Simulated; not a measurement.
# Effective band structure of Zr8BrCl7 (Br on 12 % of the Cl sites, one arrangement), part 2 of 2

Aim: the bands of Zr8BrCl7 (Br on 12 % of the Cl sites, one arrangement) unfolded onto the small cell's zone, to see what the second element does to them.

DFT, PBE, plane-wave PAW, default files, scalar-relativistic.

So far: Set-up; Relaxing the atoms; Unfolding onto the small cell.

The structure was built from a prototype and need not be the compound's stable phase.

## (3) Unfolding onto the small cell (continued)

States with weight above 0.08 nearest the zero at Γ of the zone, within the window kept, -6.8 to 2.9 eV (levels that the program groups as degenerate share a row):

| E (eV) | weight, total |
| --- | --- |
| -4.21 | 0.47 |
| -3.81 | 2.00 |
| -3.27 | 1.48 |
| -2.55 | 0.99 |
| -1.36 | 0.96 |
| 0.66 | 0.99 |
| 0.74 | 1.62 |
| 0.75 | 0.38 |
| 1.03 | 1.99 |
| 2.79 | 1.98 |

States with weight above 0.08 nearest the zero at M of the zone, within the window kept, -6.8 to 2.9 eV (levels that the program groups as degenerate share a row):

| E (eV) | weight, total |
| --- | --- |
| -1.69 | 0.67 |
| -1.29 | 0.67 |
| -1.28 | 0.33 |
| -1.17 | 0.67 |
| -1.15 | 0.33 |
| 0.74 | 0.13 |
| 0.75 | 0.33 |
| 0.75 | 0.54 |
| 1.54 | 0.67 |
| 1.56 | 0.33 |

States with weight above 0.08 nearest the zero at K of the zone, within the window kept, -6.8 to 2.9 eV (levels that the program groups as degenerate share a row):

| E (eV) | weight, total |
| --- | --- |
| -5.42 | 0.09 |
| -5.25 | 0.49 |
| -5.17 | 0.93 |
| -4.77 | 0.45 |
| -1.36 | 1.00 |
| -0.70 | 1.00 |
| -0.70 | 1.00 |
| 0.91 | 0.86 |
| 0.93 | 1.00 |
| 0.98 | 0.14 |

States with weight above 0.08 nearest the zero at A of the zone, within the window kept, -6.8 to 2.9 eV (levels that the program groups as degenerate share a row):

| E (eV) | weight, total |
| --- | --- |
| -3.82 | 1.99 |
| -3.27 | 1.49 |
| -2.16 | 0.99 |
| -1.70 | 0.63 |
| -1.63 | 0.35 |
| 0.69 | 0.98 |
| 0.73 | 0.09 |
| 0.75 | 1.91 |
| 1.02 | 1.99 |
| 2.80 | 1.98 |

The largest force component on a free atom is 0.005 eV/Å, so the atoms are at rest for these settings too. At the Fermi level the DOS is 10.64 states/eV a cell, and on the broadened curves Zr 4d holds 89 % of the total there.

## (4) Before relaxation

The unrelaxed cell shows how much of the result comes from relaxation.

The input, input.yaml:

```yaml
crystal:
  lattice:
    - [-3.360608062, -5.8207439078, 0.0]
    - [-6.7212161241, 0.0, 0.0]
    - [0.0, 0.0, -9.6207368662]
  atoms:
    - { symbol: Zr, position: [0.1666666667, 0.6666666667, 0.63112519] }
    - { symbol: Zr, position: [0.1666666667, 0.1666666667, 0.63112519] }
    - { symbol: Zr, position: [0.6666666666, 0.6666666667, 0.63112519] }
    - { symbol: Zr, position: [0.6666666666, 0.1666666667, 0.63112519] }
    - { symbol: Zr, position: [0.3333333334, 0.3333333333, 0.36887481] }
    - { symbol: Zr, position: [0.3333333334, 0.8333333333, 0.36887481] }
    - { symbol: Zr, position: [0.8333333334, 0.3333333333, 0.36887481] }
    - { symbol: Zr, position: [0.8333333334, 0.8333333333, 0.36887481] }
    - { symbol: Br, position: [0.1666666667, 0.6666666667, 0.1809483] }
    - { symbol: Cl, position: [0.1666666667, 0.1666666667, 0.1809483] }
    - { symbol: Cl, position: [0.6666666666, 0.6666666667, 0.1809483] }
    - { symbol: Cl, position: [0.6666666666, 0.1666666667, 0.1809483] }
    - { symbol: Cl, position: [0.3333333334, 0.3333333333, 0.8190517] }
    - { symbol: Cl, position: [0.3333333334, 0.8333333333, 0.8190517] }
    - { symbol: Cl, position: [0.8333333334, 0.3333333333, 0.8190517] }
    - { symbol: Cl, position: [0.8333333334, 0.8333333333, 0.8190517] }
kpoints:
  mp_grid: { grid: [6, 6, 4] }
scf:
  occupations: { method: fermi_dirac, width: 0.05 }
  n_extra_bands: 19
hamiltonian:
  xc: pbe
  pseudopotentials: { kind: paw }
output:
  forces: true
  stress: true
  efg: { contact_densities: true }
  dos:
    projected: true
    de: 0.05
    e_range: [-30, 12]
    method: { smearing: { sigma: 0.1, scheme: gaussian } }
  eigenstates:
    kpoints:
      - [0.0, 0.0, 0.0]
      - [-0.1, -0.1, 0.0]
      - [-0.2, -0.2, 0.0]
      - [-0.3, -0.3, 0.0]
      - [-0.4, -0.4, 0.0]
      - [-0.5, -0.5, 0.0]
      # [... 36 more points ...]
      - [-0.27777667, 0.27777833, -0.5]
      - [-0.333332, 0.333334, -0.5]
    e_range: [-9.0, 4.0]
    unfold: { supercell_matrix: [[-2, -2, 0], [-2, 0, 0], [0, 0, -1]] }
```

The run is started by

```console
dft run input.yaml --threads 4 --pin off --max-ram 12288MiB --backend cpu --events-out ev --progress --plain --runs-dir out
```

Run time: 2.5 min. Hardware: 4 threads of Intel Xeon at 2.50GHz (Skylake/Cascade Lake), shared host; peak memory 2 GiB.

Numbers from this step:

- free energy: -43829.5959 eV
- energy at zero smearing: -43829.5533 eV
- smearing term TS: 0.08531 eV
- Fermi energy: 9.618 eV
- pressure: 0.4980 GPa
- share of occupied states in no projected shell: 0.0074 of the occupied states in the window
- DOS at the Fermi level: 10.81 states/eV/cell

A(k,E), total over k along the path and E. Zero: Fermi level.

Ten even steps from '0' (0.03 eV⁻¹) to '9' (4.60 eV⁻¹), each cell a mean:
```
665441000102421466666436200111
111320000000134211111252000000
114422221000002531111542222200
875211123443322258887431111244
872112222223311268887311222222
115420000000133531111442000000
001221001344344200000022100024
122333456534432321100122334664
211135543222221111233213555322
112210100000002221133322100000
320000000000000012210000000000
210000000000000012221000000000
974211000000001369998531100000
244455531000015453224435554100
014212245322452420000321224632
113645557868867521000165555686
222451111485365322223445211138
222134335534420122233112433453
100001331000000000000000133200
000000000000000000000000000000
000000000000000000000000000000
000000000000000000000000000000
```
Columns: k along the path (Å⁻¹) from 0 to 4.98 (not evenly spaced); rows upwards: E (eV) from -8.7 to 2.90.

Peaks of A(k,E) at the labelled points: for each region the eleven nearest the zero at most, each over 6 % of that point's highest, and the highest may be left out; weight and spread sum the levels within three half widths or 0.3 eV, so near peaks share levels. Peaks of the spectral function, the first 40 of 45 rows:

| point | weight on | E (eV) | A (1/eV) | weight near the peak | rms spread of levels (eV) |
| --- | --- | --- | --- | --- | --- |
| Γ | total | -6.54 | 2.219 | 1.007 | 0.022 |
| Γ | total | -5.7 | 2.22 | 0.99 | 0.02 |
| Γ | total | -3.72 | 5.802 | 3.818 | 0.103 |
| Γ | total | -2.54 | 2.332 | 0.996 | 0 |
| Γ | total | -1.34 | 2.168 | 1.004 | 0.056 |
| Γ | total | 0.76 | 6.213 | 4.989 | 0.175 |
| Γ | total | 1.04 | 5.474 | 4.989 | 0.175 |
| Γ | total | 2.8 | 4.895 | 3.982 | 0.187 |
| M | total | -6.64 | 3.813 | 1.998 | 0.057 |
| M | total | -5.3 | 3.724 | 1.997 | 0.083 |
| M | total | -4.36 | 3.403 | 1.947 | 0.087 |
| M | total | -1.68 | 2.564 | 2.013 | 0.2 |
| M | total | -1.22 | 3.656 | 2.332 | 0.174 |
| M | total | 0.72 | 2.206 | 1.004 | 0.028 |
| M | total | 1.58 | 2.197 | 0.997 | 0.015 |
| K | total | -5.76 | 5.467 | 3.995 | 0.163 |
| K | total | -5.12 | 3.877 | 2.004 | 0.082 |
| K | total | -1.32 | 2.377 | 1 | 0 |
| K | total | -0.68 | 4.383 | 2 | 0.012 |
| K | total | 0.94 | 4.112 | 1.996 | 0.032 |
| A | total | -6.22 | 2.989 | 1.992 | 0.102 |
| A | total | -6.1 | 2.994 | 1.988 | 0.101 |
| A | total | -3.72 | 5.683 | 3.82 | 0.108 |
| A | total | -3.58 | 5.481 | 3.82 | 0.108 |
| A | total | -2.16 | 2.384 | 0.99 | 0 |
| A | total | -1.64 | 2.366 | 1.001 | 0.019 |
| A | total | 0.76 | 6.625 | 4.989 | 0.156 |
| A | total | 1.02 | 5.668 | 4.989 | 0.156 |
| A | total | 2.8 | 4.931 | 3.971 | 0.188 |
| L | total | -6.62 | 3.143 | 1.998 | 0.098 |
| L | total | -5.38 | 2.739 | 1.994 | 0.15 |
| L | total | -5.18 | 2.603 | 1.994 | 0.15 |
| L | total | -4.36 | 3.72 | 1.948 | 0.065 |
| L | total | -1.6 | 3.039 | 2.666 | 0.185 |
| L | total | -1.4 | 3.332 | 2.997 | 0.2 |
| L | total | -1.18 | 2.884 | 2.31 | 0.168 |
| L | total | 0.72 | 2.198 | 1.004 | 0.028 |
| L | total | 1.62 | 2.186 | 0.997 | 0.016 |
| H | total | -6.02 | 5.111 | 3.983 | 0.149 |
| H | total | -5.76 | 5.333 | 3.991 | 0.151 |

Levels are drawn here with a half width of 0.15 eV, so heights of A(k,E) don't compare between steps with other widths.

The two runs compared:

| quantity | this run | base run | difference |
| --- | --- | --- | --- |
| DOS at the Fermi level (states/eV/cell) | 10.811 | 10.640 | 0.171 |

## (5) Outcome

```json
{"least gap of the main run, on its meshes and path": "under 0.05 eV or none", "weight of the stored levels near the edges (6 eV each way at most) held by levels of under half a state": "20 %, in 11.8 levels a point", "strongest listed peak within 13 eV of the zero, at 1486.7 eV": "5.3 eV binding, mostly Cl 3p", "strongest listed peak within 13 eV of the zero, at 21.2 eV": "1.1 eV binding, mostly Zr 4d", "Zr 4d centre of the filled part": "-2.75 eV (3.0 states an atom)"}
```

In words: In Zr8BrCl7 (Br on 12 % of the Cl sites, one arrangement), 62 % of the unfolded weight of the stored levels near the edges (6 eV each way at most) lies in levels of weight 0.8 or more, which follow one band of the small cell, and 20 % in levels under 0.5 (counting the strongest levels, 40 or so a point); close or degenerate levels can share a band's weight without a visible splitting, and the cell has no clear gap on its mesh. At 21.2 eV the valence spectrum has its highest listed peaks within 10.8 eV at 0.9 eV (Zr 4d), 1.1 eV (Zr 4d), 4.5 eV (Cl 3p), 5.3 eV (Cl 3p) and 6.2 eV (Cl 3p). At 1486.7 eV the valence spectrum has its highest listed peaks within 13 eV at 1.1 eV (Zr 4d), 1.4 eV (Zr 4d), 4.8 eV (Cl 3p), 5.3 eV (Cl 3p) and 6.2 eV (Cl 3p), and the deeper Zr 4p line at 27.1 eV is higher still (without the spin–orbit splitting that a measurement shows). The shell named is the one with most of the intensity, cross sections included, not always the one with most states there. Point labels of the unfolded spectra are those of the small cell's ideal zone; band tables of other cells use their own zones, and a strained cell shifts the points a little. One cell of 16 atoms and one direction of each star were sampled; over many such cells the split levels would merge into broadened bands.

[Logs are printed without paths, hosts, clocks, repeated set-up lines and the standing remarks that a program may print on its own settings, such as how far it seeks lower states.]

[Hosts, paths, dates, database ids (printed as entryN), source tags and the programs' standing remarks are cut or masked in the printed files.]

[Maps of the electrostatic potential energy from the program leave out the sawtooth potential of an applied field or a dipole correction, so their vacuum need not be flat; work functions include it.]
